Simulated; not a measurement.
Entries from a set of simulations; values are calculated unless marked as measured.

A hypothetical structure for ScBe2. Symmetry: Fd-3m, No. 227, cubic system. The conventional cell has a = 6.762 Å, b = 6.762 Å, c = 6.762 Å, α = 90.00°, β = 90.00°, γ = 90.00°. Nearest to Sc lie 12 Be at 2.80 Å and 4 Sc at 2.93 Å. Nearest to Be lie 6 Be at 2.39 Å and 6 Sc at 2.80 Å. Farther neighbours are not listed. The calculation used DFT, r2SCAN, plane-wave PAW, files of the set soft_1, scalar-relativistic, no spin, cell and ions relaxed at zero pressure; PAW set soft_1 (and 1 further level or step), with cutoff 500 eV, 7×7×7 k-mesh, Fermi-Dirac occupations, smearing width 0.05 eV, PAW set soft 1 in one of its runs. The space group, relaxed is Fd-3m, the conventional cell is a = 6.762, b = 6.762, c = 6.762 Å; α = 90.0°, β = 90.0°, γ = 90.0° and the volume per atom is 12.89 Å³ (guess 11.81). It took 2 runs, 18 s in all on 4 threads of Intel Xeon Platinum 8488C (Sapphire Rapids), shared host (the runs of this entry). ScBe2 relaxes to Fd-3m with a = 6.762, b = 6.762 and c = 6.762 Å. The guessed volume was 8 % too small. Bands cross the Fermi level, so it is a metal or semimetal at this level.

```
Sc Be
1.0
     0.00000    3.38119    3.38119
     3.38119    0.00000    3.38119
     3.38119    3.38119    0.00000
Sc Be
2 4
Direct
  0.00000 0.00000 0.00000
  0.25000 0.25000 0.25000
  0.62500 0.62500 0.12500
  0.62500 0.12500 0.62500
  0.12500 0.62500 0.62500
  0.62500 0.62500 0.62500
```

[Logs are printed without paths, hosts, clocks, repeated set-up lines and the standing remarks that a program may print on its own settings, such as how far it seeks lower states.]

[Hosts, paths, dates, database ids (printed as entryN), source tags and the programs' standing remarks are cut or masked in the printed files.]
